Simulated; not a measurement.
## K on Pb(111): change of the work function

Aim: the work function of Pb(111) at several coverages of K (top site), and the dipole that each adsorbate carries.

Method: plane-wave DFT, LDA, built-in PAW, in the first sound run; inputs show where later runs differ.

## 1. The structure

The cell holds 4 atoms: 4 Pb. Its edges and angles: a = 3.500 Å, b = 3.500 Å, c = 26.574 Å, α = 90.0°, β = 90.0°, γ = 60.0°. Vacuum lies along c.

## 2. The clean slab

The bare slab comes first, as the zero from which every change is counted. The two lowest layers are held at bulk places and the upper ones relax. The dipole correction removes the false field that a one-sided slab makes across the periodic vacuum, so each face gets a flat vacuum level of its own.

The input, input.yaml:

```yaml
crystal:
  lattice:
    - [3.5001785669, 0.0, 0.0]
    - [1.7500892834, 3.0312435567, 0.0]
    - [0.0, 0.0, 26.5736514975]
  atoms:
    - { symbol: Pb, position: [0.0, 0.0, 0.3386813438] }
    - { symbol: Pb, position: [0.3333333333, 0.3333333333, 0.4462271146] }
    - { symbol: Pb, position: [0.6666666667, 0.6666666667, 0.5537728854] }
    - { symbol: Pb, position: [0.0, 0.0, 0.6613186562] }
kpoints:
  mp_grid: { grid: [10, 10, 1] }
hamiltonian:
  xc: lda
scf:
  occupations: { method: fermi_dirac, width: 0.1 }
  convergence: { dr2_threshold: 1.0e-08 }
efield:
  axis: 3
  dipole_correction: true
  ramp_position: 0.97
  ramp_width: 0.06
relax:
  f_tol: 0.02
  max_steps: 60
  constraints: [{ sites: [0, 1] }]
output:
  write_potential: true
  write_density: true
  volumetric_format: npy
```

Command:

```bash
dft run input.yaml --threads 4 --pin off --max-ram 12288MiB --backend cpu --events-out ev --progress --plain --runs-dir out
```

Numbers of over 12 decimals in the logs are rounded to 6 here.

What it wrote:

```text
Engine: dft, aarch64-unknown-linux-gnu
Pseudopotentials: kind: paw
Pseudopotential: Pb, paw, valence charge 14, recommended cutoff 420 eV (normal), Pb.paw
Functional definition: SPW92
  exchange = slater_x
  correlation = pw_c
Crystal: 4 atoms, lattice volume = 281.944 Å³
Basis set: ecut = 420 eV, 5471 PW (Γ)
Bands: 34, of which v1, the nominal top of the filled ones, is band 28 counted from 1 (27 counted from 0)
Symmetry: 6 space group operations
k-points: 14 of 100 (time reversal used)
Non-local potential: Pb, projectors of the file, l = 0: 2, l = 1: 2, l = 2: 2, l = 3: 2
PAW form: soft (Blöchl's): semilocal exchange-correlation on the pseudo side does not see the compensation charge
PAW frozen core: Pb, regenerated for the run's functional, and the local potential with it (the file was generated under x = pbe(κ = 0.804, μ = 0.219515), c = pbe(β = 0.066725))
PAW one-centre angular grid: Pb, 590 points (default); XC on 64 Gauss nodes
Initial density: superposition of atomic densities (neutral atoms: chi_scale 0, normalization atom), corrected by the library's trained network
Initial wavefunctions: pseudopotential atomic-orbital guess
Functional: x = slater, c = lda
SCF iter   1: F=—  HF=-46408.836353 eV  |F-HF|=—  |Δ(HF+E_count)|=         —  Δρ=3.32e-3  dr2=4.47e-2  ethr=1.77e-3  p=0.000 e·Å  D=7.27e-14 V/Å  ΔV_dip=-0.00 eV  dr2_dipole=1.83e-8  V_vac-E_F(+/−)=4.07/4.07 eV  ⟨swp⟩=8.7  Hψ=2238  notcnv=0
efield: sawtooth ramp at fractional position 0.9700 (set: `efield.ramp_position`, or a place that a band, a saddle search or an elastic batch's reference lends), width 0.0600; the density the first Hamiltonian is built on has a dipole p = 0.000 e·Å; the dipole correction subtracts the counter field D = 7.27e-14 V/Å, which shifts the + side's vacuum level by -0.00 eV against the − side's; the planar-averaged density in the ramp window peaks in size at 1.4e-5 e/Å³
preconditioner: auto → LDOS  [metal: Δε(μ)=0.097 eV  Ē_g=15.736 eV  σ=0.100 eV  W_gap=0.24  n_scr=22 (ndim 8)  ℏωp=16.5 eV  f_vac=0.523  D(μ)=2.05/eV (n_scr^D=8)  β→1.0]
SCF iter   2: F=—  HF=-46408.832829 eV  |F-HF|=—  |Δ(HF+E_count)|=   3.52e-3  Δρ=1.62e-3  dr2=1.04e-2  ethr=7.98e-5  p=0.000 e·Å  D=2.33e-5 V/Å  ΔV_dip=-0.00 eV  dr2_dipole=4.24e-8  V_vac-E_F(+/−)=4.04/4.04 eV  ⟨swp⟩=2.1  Hψ=1028  notcnv=0  defer=8
SCF iter   3: F=—  HF=-46408.829884 eV  |F-HF|=—  |Δ(HF+E_count)|=   2.94e-3  Δρ=4.04e-4  dr2=1.07e-3  ethr=1.85e-5  p=0.000 e·Å  D=3.53e-6 V/Å  ΔV_dip=-0.00 eV  dr2_dipole=2.33e-10  V_vac-E_F(+/−)=4.05/4.05 eV  ⟨swp⟩=2.0  Hψ=868  notcnv=0  defer=8
SCF iter   4: F=—  HF=-46408.829751 eV  |F-HF|=—  |Δ(HF+E_count)|=   1.33e-4  Δρ=1.14e-4  dr2=3.20e-5  ethr=1.92e-6  p=0.000 e·Å  D=5.08e-7 V/Å  ΔV_dip=-0.00 eV  dr2_dipole=6.77e-11  V_vac-E_F(+/−)=4.05/4.05 eV  ⟨swp⟩=2.9  Hψ=896  notcnv=0  defer=8
SCF iter   5: F=—  HF=-46408.829740 eV  |F-HF|=—  |Δ(HF+E_count)|=   1.14e-5  Δρ=2.06e-5  dr2=1.63e-6  ethr=5.72e-8  p=-0.000 e·Å  D=-9.50e-8 V/Å  ΔV_dip=0.00 eV  dr2_dipole=9.28e-13  V_vac-E_F(+/−)=4.05/4.05 eV  ⟨swp⟩=2.1  Hψ=845  notcnv=0  defer=8
SCF iter   6: F=—  HF=-46408.829772 eV  |F-HF|=—  |Δ(HF+E_count)|=   3.28e-5  Δρ=5.17e-6  dr2=1.42e-7  ethr=2.91e-9  p=0.000 e·Å  D=4.27e-8 V/Å  ΔV_dip=-0.00 eV  dr2_dipole=5.90e-12  V_vac-E_F(+/−)=4.06/4.06 eV  ⟨swp⟩=2.9  Hψ=836  notcnv=0  defer=5
SCF iter   7: F=-46408.829772 eV  HF=-46408.829772 eV  |F-HF|=1.16e-9  |Δ(HF+E_count)|=   2.10e-9  Δρ=1.24e-6  dr2=3.63e-9  ethr=1.79e-11  p=-0.000 e·Å  D=-5.00e-8 V/Å  ΔV_dip=0.00 eV  dr2_dipole=8.04e-13  V_vac-E_F(+/−)=4.06/4.06 eV  ⟨swp⟩=8.4  Hψ=3796  notcnv=0
SCF 1 converged in 7 iterations: F = -46408.829772 eV  dr2 = 3.63e-9
  greatest PAW one-centre occupation: 0.979 electrons in one spin orbital (limit 2), on the Pb atom at site 0 (counted from 0), in its partial waves of l = 2
relax step   1: F+E_penalty+E_count = -46408.82977235 eV  Δ(F+E_penalty+E_count) = +0.000e0 eV  max|allowed force component| = 3.289e-1 eV/Å  Δτ_max = 0.0000 Å  (7 SCF iters, accepted)
Initial density: handed on by an earlier stage of this run
Initial wavefunctions: those handed on with the density
iter 1 solved again at ethr=2.30e-5 eV; its pass at ethr=3.10e-3 eV (dr2=1.29e-2 eV) is discarded
SCF iter   1: F=—  HF=-46408.869781 eV  |F-HF|=—  |Δ(HF+E_count)|=         —  Δρ=1.33e-3  dr2=1.46e-2  ethr=2.30e-5  p=-0.000 e·Å  D=-3.25e-8 V/Å  ΔV_dip=0.00 eV  dr2_dipole=2.87e-4  V_vac-E_F(+/−)=4.08/4.08 eV  ⟨swp⟩=1.9  Hψ=2144  notcnv=0  defer=4
efield: sawtooth ramp at fractional position 0.9700 (set: `efield.ramp_position`, or a place that a band, a saddle search or an elastic batch's reference lends), width 0.0600; the density the first Hamiltonian is built on has a dipole p = -0.000 e·Å; the dipole correction subtracts the counter field D = -3.25e-8 V/Å, which shifts the + side's vacuum level by +0.00 eV against the − side's; the planar-averaged density in the ramp window peaks in size at 6.3e-7 e/Å³
preconditioner: auto → LDOS  [metal: Δε(μ)=0.050 eV  Ē_g=15.810 eV  σ=0.100 eV  W_gap=0.12  n_scr=22 (ndim 8)  ℏωp=16.5 eV  f_vac=0.531  D(μ)=2.21/eV (n_scr^D=10)  β→1.0]
SCF iter   2: F=—  HF=-46408.867953 eV  |F-HF|=—  |Δ(HF+E_count)|=   1.83e-3  Δρ=4.71e-4  dr2=1.30e-3  ethr=2.30e-5  p=0.000 e·Å  D=1.10e-4 V/Å  ΔV_dip=-0.00 eV  dr2_dipole=1.70e-4  V_vac-E_F(+/−)=4.10/4.10 eV  ⟨swp⟩=2.9  Hψ=876  notcnv=0  defer=4
SCF iter   3: F=—  HF=-46408.867914 eV  |F-HF|=—  |Δ(HF+E_count)|=   3.93e-5  Δρ=3.40e-4  dr2=7.28e-4  ethr=2.33e-6  p=-0.000 e·Å  D=-1.75e-4 V/Å  ΔV_dip=0.00 eV  dr2_dipole=1.09e-4  V_vac-E_F(+/−)=4.11/4.11 eV  ⟨swp⟩=2.0  Hψ=869  notcnv=0  defer=4
SCF iter   4: F=—  HF=-46408.867770 eV  |F-HF|=—  |Δ(HF+E_count)|=   1.43e-4  Δρ=9.74e-5  dr2=4.15e-5  ethr=1.30e-6  p=-0.001 e·Å  D=-5.64e-4 V/Å  ΔV_dip=0.01 eV  dr2_dipole=5.33e-6  V_vac-E_F(+/−)=4.12/4.11 eV  ⟨swp⟩=2.9  Hψ=879  notcnv=0  defer=4
SCF iter   5: F=—  HF=-46408.867769 eV  |F-HF|=—  |Δ(HF+E_count)|=   1.89e-6  Δρ=2.40e-5  dr2=3.45e-6  ethr=7.40e-8  p=-0.001 e·Å  D=-6.34e-4 V/Å  ΔV_dip=0.02 eV  dr2_dipole=1.63e-11  V_vac-E_F(+/−)=4.13/4.11 eV  ⟨swp⟩=2.1  Hψ=818  notcnv=0  defer=4
SCF iter   6: F=—  HF=-46408.867793 eV  |F-HF|=—  |Δ(HF+E_count)|=   2.40e-5  Δρ=3.52e-6  dr2=3.82e-8  ethr=6.17e-9  p=-0.001 e·Å  D=-6.50e-4 V/Å  ΔV_dip=0.02 eV  dr2_dipole=1.03e-9  V_vac-E_F(+/−)=4.13/4.11 eV  ⟨swp⟩=2.1  Hψ=877  notcnv=0  defer=4
[...]
preconditioner: auto → LDOS  [metal: Δε(μ)=0.020 eV  Ē_g=15.830 eV  σ=0.100 eV  W_gap=0.05  n_scr=22 (ndim 8)  ℏωp=16.5 eV  f_vac=0.534  D(μ)=2.25/eV (n_scr^D=10)  β→1.0]
SCF iter   2: F=—  HF=-46408.871188 eV  |F-HF|=—  |Δ(HF+E_count)|=   4.14e-4  Δρ=3.41e-4  dr2=9.35e-4  ethr=4.74e-6  p=-0.001 e·Å  D=-6.70e-4 V/Å  ΔV_dip=0.02 eV  dr2_dipole=6.74e-6  V_vac-E_F(+/−)=4.15/4.14 eV  ⟨swp⟩=2.0  Hψ=968  notcnv=0  defer=4
SCF iter   3: F=—  HF=-46408.871072 eV  |F-HF|=—  |Δ(HF+E_count)|=   1.16e-4  Δρ=1.93e-4  dr2=2.64e-4  ethr=1.67e-6  p=-0.001 e·Å  D=-5.65e-4 V/Å  ΔV_dip=0.02 eV  dr2_dipole=5.63e-5  V_vac-E_F(+/−)=4.15/4.13 eV  ⟨swp⟩=2.0  Hψ=860  notcnv=0  defer=4
SCF iter   4: F=—  HF=-46408.871035 eV  |F-HF|=—  |Δ(HF+E_count)|=   3.73e-5  Δρ=8.47e-5  dr2=3.77e-5  ethr=4.72e-7  p=-0.001 e·Å  D=-8.20e-4 V/Å  ΔV_dip=0.02 eV  dr2_dipole=4.87e-6  V_vac-E_F(+/−)=4.16/4.13 eV  ⟨swp⟩=2.1  Hψ=860  notcnv=0  defer=4
SCF iter   5: F=—  HF=-46408.871032 eV  |F-HF|=—  |Δ(HF+E_count)|=   2.77e-6  Δρ=2.20e-5  dr2=3.42e-6  ethr=6.74e-8  p=-0.001 e·Å  D=-8.83e-4 V/Å  ΔV_dip=0.02 eV  dr2_dipole=3.23e-9  V_vac-E_F(+/−)=4.16/4.14 eV  ⟨swp⟩=2.0  Hψ=751  notcnv=0  defer=4
SCF iter   6: F=—  HF=-46408.871057 eV  |F-HF|=—  |Δ(HF+E_count)|=   2.51e-5  Δρ=3.77e-6  dr2=1.52e-7  ethr=6.10e-9  p=-0.001 e·Å  D=-8.96e-4 V/Å  ΔV_dip=0.02 eV  dr2_dipole=2.55e-8  V_vac-E_F(+/−)=4.16/4.14 eV  ⟨swp⟩=2.0  Hψ=866  notcnv=0  defer=4
SCF iter   7: F=—  HF=-46408.871057 eV  |F-HF|=—  |Δ(HF+E_count)|=   4.42e-9  Δρ=2.03e-6  dr2=2.75e-8  ethr=2.72e-10  p=-0.001 e·Å  D=-9.00e-4 V/Å  ΔV_dip=0.02 eV  dr2_dipole=8.74e-10  V_vac-E_F(+/−)=4.16/4.14 eV  ⟨swp⟩=2.1  Hψ=626  notcnv=0  defer=4
SCF iter   8: F=-46408.871057 eV  HF=-46408.871057 eV  |F-HF|=2.90e-9  |Δ(HF+E_count)|=   4.92e-9  Δρ=6.56e-7  dr2=2.64e-9  ethr=1.79e-11  p=-0.001 e·Å  D=-9.00e-4 V/Å  ΔV_dip=0.02 eV  dr2_dipole=7.24e-10  V_vac-E_F(+/−)=4.16/4.14 eV  ⟨swp⟩=9.2  Hψ=3488  notcnv=0
SCF 3 converged in 8 iterations: F = -46408.871057 eV  dr2 = 2.64e-9
relax step   3: F+E_penalty+E_count = -46408.87105687 eV  Δ(F+E_penalty+E_count) = -3.264e-3 eV  max|allowed force component| = 3.210e-2 eV/Å  Δτ_max = 0.0974 Å  (8 SCF iters, accepted)
SCF iter   1: F=—  HF=-46408.871303 eV  |F-HF|=—  |Δ(HF+E_count)|=         —  Δρ=1.76e-4  dr2=2.28e-4  ethr=2.41e-6  p=-0.001 e·Å  D=-9.00e-4 V/Å  ΔV_dip=0.02 eV  dr2_dipole=5.29e-6  V_vac-E_F(+/−)=4.16/4.13 eV  ⟨swp⟩=3.6  Hψ=1355  notcnv=0  defer=8
efield: sawtooth ramp at fractional position 0.9700 (set: `efield.ramp_position`, or a place that a band, a saddle search or an elastic batch's reference lends), width 0.0600; the density the first Hamiltonian is built on has a dipole p = -0.001 e·Å; the dipole correction subtracts the counter field D = -9.00e-4 V/Å, which shifts the + side's vacuum level by +0.02 eV against the − side's; the planar-averaged density in the ramp window peaks in size at 4.5e-7 e/Å³
preconditioner: auto → LDOS  [metal: Δε(μ)=0.028 eV  Ē_g=15.821 eV  σ=0.100 eV  W_gap=0.07  n_scr=22 (ndim 8)  ℏωp=16.5 eV  f_vac=0.533  D(μ)=2.24/eV (n_scr^D=10)  β→1.0]
SCF iter   2: F=—  HF=-46408.871275 eV  |F-HF|=—  |Δ(HF+E_count)|=   2.77e-5  Δρ=7.13e-5  dr2=3.00e-5  ethr=4.08e-7  p=-0.002 e·Å  D=-9.70e-4 V/Å  ΔV_dip=0.03 eV  dr2_dipole=5.86e-6  V_vac-E_F(+/−)=4.16/4.13 eV  ⟨swp⟩=2.3  Hψ=935  notcnv=0  defer=8
SCF iter   3: F=—  HF=-46408.871272 eV  |F-HF|=—  |Δ(HF+E_count)|=   3.61e-6  Δρ=3.61e-5  dr2=7.39e-6  ethr=5.35e-8  p=-0.001 e·Å  D=-9.11e-4 V/Å  ΔV_dip=0.02 eV  dr2_dipole=6.57e-7  V_vac-E_F(+/−)=4.15/4.13 eV  ⟨swp⟩=2.0  Hψ=862  notcnv=0  defer=8
SCF iter   4: F=—  HF=-46408.871300 eV  |F-HF|=—  |Δ(HF+E_count)|=   2.82e-5  Δρ=5.67e-6  dr2=1.61e-7  ethr=1.32e-8  p=-0.001 e·Å  D=-8.52e-4 V/Å  ΔV_dip=0.02 eV  dr2_dipole=1.04e-8  V_vac-E_F(+/−)=4.15/4.13 eV  ⟨swp⟩=2.0  Hψ=851  notcnv=0  defer=8
SCF iter   5: F=—  HF=-46408.871300 eV  |F-HF|=—  |Δ(HF+E_count)|=   1.27e-8  Δρ=2.84e-6  dr2=4.56e-8  ethr=2.87e-10  p=-0.001 e·Å  D=-8.39e-4 V/Å  ΔV_dip=0.02 eV  dr2_dipole=6.76e-9  V_vac-E_F(+/−)=4.15/4.13 eV  ⟨swp⟩=2.1  Hψ=869  notcnv=0  defer=8
SCF iter   6: F=-46408.871300 eV  HF=-46408.871300 eV  |F-HF|=1.49e-9  |Δ(HF+E_count)|=   7.51e-9  Δρ=5.13e-7  dr2=1.94e-9  ethr=1.79e-11  p=-0.001 e·Å  D=-8.35e-4 V/Å  ΔV_dip=0.02 eV  dr2_dipole=9.10e-11  V_vac-E_F(+/−)=4.15/4.13 eV  ⟨swp⟩=7.8  Hψ=3658  notcnv=0
SCF 4 converged in 6 iterations: F = -46408.871300 eV  dr2 = 1.94e-9
relax step   4: F+E_penalty+E_count = -46408.87130001 eV  Δ(F+E_penalty+E_count) = -2.431e-4 eV  max|allowed force component| = 4.260e-3 eV/Å  Δτ_max = 0.0223 Å  (6 SCF iters, accepted)
NSCF: frozen V_eff on 14 k-points
the band table was solved once a step of the walk had ended and its energy, with any forces and stress, was formed, with the checks that follow a solve (2199 applications of the Hamiltonian). They found nothing against the state; the energy, forces and stress were not computed again (output.eigenvalues in the input reference)
WARN: The output density's exchange-correlation potential varies sharply where the density is thin. Do not read a vacuum level from v_tot or v_xc, or from such a field of the output density. On a cell that repeats whose density bears no net charge and no dipole along the vacuum's axis use v_es (v_loc + v_h of the components); under efield.dipole_correction with no amplitude use v_es + v_field, which holds any externa [...]
SCF converged after 6 iterations
Free energy (F): -46408.871300 eV
Harris-Foulkes:  -46408.871300 eV  (|F-HF|=1.49e-9)
Internal energy: -46408.801031 eV  (E = F + TS)
E sigma→0 (E₀):  -46408.836165 eV
Entropy (-TS):   -0.070269 eV (-17.567 meV/atom)
Fermi energy:    2.195185 eV
Dipole field:    D = -0.000846 V/Å  (p = -0.001317 e·Å, saw-weighted, corrected)
Work function:   Φ+ = 4.1519 eV   Φ− = 4.1294 eV
Levels:          The Fermi level and band energies are counted from a zero that moves with the ramp; work functions are not
--- Per-component energies (eV) ---
  E_band       = -631.240829
  E_kinetic    = 1157.885157
  E_local      = -45560.438262  (includes V_loc(G=0)·N_el)
  E_nonlocal   = 1414.394588
  E_hartree    = 22118.232863
  E_xc         = -876.400119
  E_vxc        = -533.863165  (∫ρ·V_xc dr)
  E_paw        = -40409.608262  (= ΣΔE_a)
  E_vpaw       = -1345.685172  (= ΣTr[D̂ρ^β])
  E_aug_tail   = 0.000184  (compensation charges beyond the density's cutoff)
  E_efield     = 0.000001  (sawtooth field / dipole correction)
  E_vefield    = -0.003916  (∫n·V_field dr)
  E_ewald      = 15747.443674
  E_core_change = -0.310854  (= ΣΔE_core)
  E_smearing   = -0.070269  (= −TS)
  E_closure    = 0.000000  (closes the sum)
  Σ components = -46408.871300   (vs F -46408.871300, Δ=0.00e0)
--- Forces (eV/Å), atoms counted from 1 ---
  atom   1  Pb     0.00000000     0.00000000     0.30244144
  atom   2  Pb    -0.00000000    -0.00000000    -0.29772837
  atom   3  Pb     0.00000000     0.00000000    -0.00034237
  atom   4  Pb    -0.00000000    -0.00000000    -0.00426007
  max |Σ_I F_I| component: 1.11e-4 eV/Å
--- Band table (eV; the first three rows and the last of 14) ---
  k-point 0: bands = [... 24 lower, -1.1939, 0.8508, 3.4233, 5.4836, 6.1194, 6.9503, 7.0675, 7.7651, ... 2 higher]
  k-point 1: bands = [... 24 lower, -1.0036, 1.0013, 3.5093, 5.5667, 6.0557, 6.2746, 6.6569, 7.0812, ... 2 higher]
  k-point 2: bands = [... 24 lower, -0.4567, 1.3743, 3.0565, 3.8517, 4.2925, 5.0891, 5.7536, 6.0572, ... 2 higher]
  k-point 13: bands = [... 24 lower, -0.3688, -0.2895, 0.3670, 0.5477, 0.8885, 1.4975, 2.1863, 2.5919, ... 2 higher]
--- Relaxed structure (4 steps of the walk, 4 accepted, 0 SCFs on fresh bases) ---
  F+E_penalty+E_count = -46408.87130001 eV   max|allowed force component| = 4.260e-3 eV/Å
  atoms:
    - { symbol: Pb, position: [0.0, 0.0, 0.3386813438] }
    - { symbol: Pb, position: [0.333333, 0.333333, 0.4462271146] }
    - { symbol: Pb, position: [0.666667, 0.666667, 0.551411] }
    - { symbol: Pb, position: [0, 0, 0.651228] }
```

Wall time 11 s (4 threads of Arm Neoverse V1, shared host); peak memory 0.55 GiB.

Step by step:

```
step  energy less that of the first step (eV)  largest force component (eV/Å)
   1                                   0.0000                          0.3289
   2                                  -0.0380                          0.1049
   3                                  -0.0413                          0.0321
   4                                  -0.0415                          0.0043
```

The run keeps the 6 symmetry operations that it works with, so distortions that break them were not tested.

The atoms that moved most (Å):

```
atom     dx     dy      dz  length
 Pb4  0.000  0.000  -0.268   0.268
 Pb3  0.000  0.000  -0.063   0.063
```

The relaxed structure:

```xyz
4
Lattice="3.5002 0.0000 0.0000 1.7501 3.0312 0.0000 0.0000 0.0000 26.5737" Properties=species:S:1:pos:R:3
Pb    0.0000    0.0000    9.0000
Pb    1.7501    1.0104   11.8579
Pb    3.5002    2.0208   14.6530
Pb    0.0000    0.0000   17.3055
```

This step gave:

| Property | Result |
| --- | --- |
| energy at zero smearing | -46408.8362 eV |
| work function, upper face | 4.152 eV |
| work function, lower face | 4.129 eV |
| dipole along the normal | -0.001317 e·Å |
| step between the vacuum levels | 0.02249 eV |

Running mean over 2.858 Å of the planar mean; the ramp of the sawtooth is left out. Table of electron's electrostatic potential energy less the Fermi level by z:

z (Å), electron's electrostatic potential energy less the Fermi level (eV) and a bar from the least value:
```
      3.5       4.13 ##############################
      4.0       4.13 ##############################
      4.5       4.13 ##############################
      5.0       4.12 ##############################
      5.5       4.08 ##############################
      6.0       3.98 #############################
      6.5       3.62 ############################
      7.0       2.29 #########################
      7.5      -0.23 #################
      8.0      -2.88 ##########
      8.5      -4.60 #####
      9.0      -5.07 ####
      9.5      -5.16 ###
     10.0      -5.18 ###
     10.5      -5.19 ###
     11.0      -5.20 ###
     11.5      -5.21 ###
     12.0      -5.25 ###
     12.5      -5.40 ###
     13.0      -5.55 ##
     13.5      -5.55 ##
     14.0      -5.41 ###
     14.5      -5.31 ###
     15.0      -5.52 ##
     15.5      -6.13 
     16.0      -6.30 
     16.5      -6.07 #
     17.0      -5.42 ###
     17.5      -5.02 ####
     18.0      -4.12 ######
     18.5      -1.86 #############
     19.0       0.85 #####################
     19.5       3.04 ###########################
     20.0       3.84 #############################
     20.5       4.06 ##############################
     21.0       4.12 ##############################
     21.5       4.14 ##############################
     22.0       4.15 ##############################
     22.5       4.15 ##############################
     23.0       4.15 ##############################
```

The relaxation took 4 steps and lowered the energy by 0.042 eV; the largest force on the free atoms ends at 0.0043 eV/Å.

The work function of the upper face is 4.15 eV.

[end of part 1 of 5]

[Logs are printed without paths, hosts, clocks, repeated set-up lines and the standing remarks that a program may print on its own settings, such as how far it seeks lower states.]

[Hosts, paths, dates, database ids (printed as entryN), source tags and the programs' standing remarks are cut or masked in the printed files.]

[Maps of the electrostatic potential energy from the program leave out the sawtooth potential of an applied field or a dipole correction, so their vacuum need not be flat; planar profiles and work functions include it.]
